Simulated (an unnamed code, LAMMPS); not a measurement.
**A faulty run on glassy B2O3 (120 atoms)**

Program: the unnamed code. The cell: 48 B and 72 O.

Input file input.yaml:

```yaml
crystal:
  lattice:
    - [11.5514, 0.0, 0.0]
    - [0.0, 11.5514, 0.0]
    - [0.0, 0.0, 11.5514]
  atoms:
    - { symbol: B, position: [0.51917, 0.84195, 0.99604] }
    - { symbol: B, position: [0.98366, 0.39424, 0.4626] }
    - { symbol: B, position: [0.964, 0.51337, 0.65742] }
    - { symbol: B, position: [0.02673, 0.61564, 0.9472] }
    - { symbol: B, position: [0.07504, 0.9276, 0.71772] }
    - { symbol: B, position: [0.84547, 0.85786, 0.6888] }
    - { symbol: B, position: [0.18421, 0.01397, 0.5282] }
    - { symbol: B, position: [0.66417, 0.01478, 0.69326] }
    - { symbol: B, position: [0.65958, 0.65836, 0.93235] }
    - { symbol: B, position: [0.58478, 0.26982, 0.014] }
    - { symbol: B, position: [0.73276, 0.8587, 0.23607] }
    - { symbol: B, position: [0.12346, 0.44224, 0.8227] }
    - { symbol: B, position: [0.03538, 0.85432, 0.92708] }
    - { symbol: B, position: [0.89157, 0.17413, 0.62457] }
    - { symbol: B, position: [0.14404, 0.9048, 0.32002] }
    - { symbol: B, position: [0.60168, 0.36816, 0.61852] }
    - { symbol: B, position: [0.39808, 0.87614, 0.42061] }
    - { symbol: B, position: [0.55756, 0.40374, 0.83837] }
    [... 96 atom lines left out ...]
    - { symbol: O, position: [0.48171, 0.64693, 0.59255] }
    - { symbol: O, position: [0.03759, 0.36496, 0.78242] }
    - { symbol: O, position: [0.05429, 0.2067, 0.90543] }
    - { symbol: O, position: [0.92136, 0.66758, 0.35985] }
    - { symbol: O, position: [0.39872, 0.2425, 0.29916] }
    - { symbol: O, position: [0.60053, 0.47933, 0.57052] }
kpoints:
  mp_grid: { grid: [1, 1, 1] }
hamiltonian:
  xc: pbe
scf:
  occupations: { method: fermi_dirac, width: 0.05 }
  eigensolver: { kind: { support_functions: { accuracy: medium, radius: 1.5 } } }
  max_iter: 50
output:
  forces: true
```

The run is started by

```bash
$ dft run input.yaml --threads 4 --pin off --max-ram 8192MiB --backend cpu --events-out ev --progress --plain --runs-dir out
```

The program printed:

```text
Warning: scf.eigensolver.kind.support_functions: disabling space-group detection — the functions' gradient is summed over unrotated k-points, so no spatial operation reduces the k-mesh or symmetrises the density; time reversal is kept, so that k and −k are solved as one point where they differ and the mesh holds both, and exact exchange and, on two spinor components, a DFT+U term hold to it where the run has them: [...]
Warning: basis.ecutwfc = 464 eV, auto-derived: no grid that the accuracy of the support functions lays serves the files at the lower one that their records recommend; a deck with other species or settings can derive another value
settings of this run that can trade accuracy for cost: scf.eigensolver.kind.support_functions [...]
Engine: dft, x86_64-unknown-linux-gnu
Pseudopotentials: kind: paw
Pseudopotential: B, paw, valence charge 3, recommended cutoff 420 eV (normal), B.paw
Pseudopotential: O, paw, valence charge 6, recommended cutoff 420 eV (normal), O.paw
[... 5 lines on functional and potentials left out ...]
Error: SCF: the radius of support functions is under 3.43 Å, the least for these sites at the functions' level (scf.eigensolver.kind.support_functions.accuracy). Use scf.eigensolver.kind: auto, or type scf.eigensolver.kind.support_functions.radius at least as long, [...]
```

Wall time 1.7 s (4 threads of Intel Xeon 6975P-C (Granite Rapids), shared host); peak memory 0.33 GiB.

Q: Name the fault and the fix.

A radius far too short: support_functions.accuracy = "medium" and support_functions.radius = 1.5.

The fix is to leave the radius at the level's default.

The run ended with an error.

[Logs are printed without paths, hosts, clocks, repeated set-up lines and the standing remarks that a program may print on its own settings, such as how far it seeks lower states.]

[Hosts, paths, dates, database ids (printed as entryN), source tags and the programs' standing remarks are cut or masked in the printed files.]
